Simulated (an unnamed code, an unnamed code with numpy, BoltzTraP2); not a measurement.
## LuCuSe2 (invented, CuAu-ordered zincblende type): hole mobility, acoustic against temperature, fitted and tested on a withheld row

System: LuCuSe2 (invented, CuAu-ordered zincblende type), 1 Cu, 1 Lu and 2 Se in the cell, space group P-4m2. Cell as run: a = 4.215, b = 4.215, c = 5.638 Å, angles 90.0, 90.0, 90.0°, 4 atoms. From the study “LuCuSe2 (invented, CuAu-ordered zincblende type): polar coupling, polarons and model mobilities”.

Method: DFT PBEsol, scalar-relativistic, plane waves, PAW (unnamed code). Settings shared by all rows: cutoff 420 eV. The relaxation-time mobilities include in-scattering, computed again from the inputs after a first pass without it. The continuum model cannot tell whether a carrier traps itself on a few atoms, as holes do in many halides and oxides. Two models stand side by side: the polaron model dresses the carrier and counts polar modes alone, while the relaxation-time model keeps the bare mass and adds acoustic and impurity scattering, so their mobilities need not agree. Hellwarth's formula also reads low where kT is well under the phonon energy, by about 3kT/2ħω. These are closed-form models on parabolic, isotropic bands, good for trends.

Models at n = N_ionised = 1e16 cm^-3; no intervalley or optical deformation scattering.

The table, with one value held back:

```tsv
temperature (K)	hole mobility, acoustic (cm²/Vs)
100	793.0
150	432.0
200	280.0
300	153.0
400	99.1
500	?
700	42.8
```

**Question.** Choose a law, fit it, and give the withheld hole mobility, acoustic (temperature = 500 K).

**Law.** Phonon-limited mobilities often follow a power of the temperature over a limited range, a straight line of ln μ against ln T. Only rows from 200 K up are used. In symbols, ln μ = c0 + c1 ln T, with hole mobility, acoustic in cm²/Vs.

**Fit.** Least squares on 4 rows: the means are 5.88617 for ln T and 4.75445 for ln μ; the sums about the means are Sxx = 0.832076 and Sxy = -1.2481. So c1 = Sxy/Sxx = -1.5 and c0 = 4.75445 − c1 × 5.88617 = 13.584.

```tsv
temperature (K)	ln T	ln μ	computed	fit	computed − fit
200	5.2983	5.6348	280.0	280.49	-0.49
300	5.7038	5.0304	153.0	152.67	0.33
400	5.9915	4.5961	99.1	99.16	-0.06
700	6.5511	3.7565	42.8	42.83	-0.03
```

The exponent is c1 = -1.5, so μ goes as T^-1.5 over this range. This recovers the T^(−3/2) law that the deformation-potential formula has built in.

**Prediction.** At temperature = 500 K, ln T = 6.2146, the fit gives ln μ = 4.2621, so the law predicts 70.96 cm²/Vs. The computed value is 70.9 cm²/Vs, within one unit of its last digit of the prediction. The row lies between fitted rows, so this is an interpolation.

Wall times in the study that this comes from, which may hold more runs than are used here (PBEsol, LuCuSe2, 4 atoms), all on 2 threads of AMD EPYC 9R45 (Zen 5), shared host:

| program | run | k-mesh | cutoff | dense mesh | runs | wall time |
| --- | --- | --- | --- | --- | --- | --- |
| unnamed code | SCF | 4×4×4 | 420 eV | – | 1 | 2.2 s |
| unnamed code | cell relaxation | 4×4×4 | 420 eV | – | 1 | 14 s |
| unnamed code | cell relaxation | 6×6×6 | 420 eV | – | 2 | 15 to 17 s each |
| unnamed code | SCF, dense-mesh levels and bands, from a saved state | 6×6×6 | 420 eV | 14×14×10 | 1 | 17 s |
| unnamed code | SCF and states at listed k-points, from a saved state | 6×6×6 | 420 eV | – | 3 | 3.8 to 15 s each |
| BoltzTraP2 | BoltzTraP2 interpolation and integration | – | – | 14×14×10 | 1 | 2.8 s |
| unnamed code | relaxation of atoms and states at listed k-points | 6×6×4 | 420 eV | – | 6 | 7.4 to 21 s each |
| unnamed code | DFPT phonons | 6×6×6 | 420 eV | – | 1 | 2.1 min |

[Launcher and loader lines and one remark on files are left out of these logs.]

[Logs are printed without paths, hosts, clocks, repeated set-up lines and the standing remarks that a program may print on its own settings, such as how far it seeks lower states.]

[Hosts, paths, dates, database ids (printed as entryN), source tags and the programs' standing remarks are cut or masked in the printed files.]
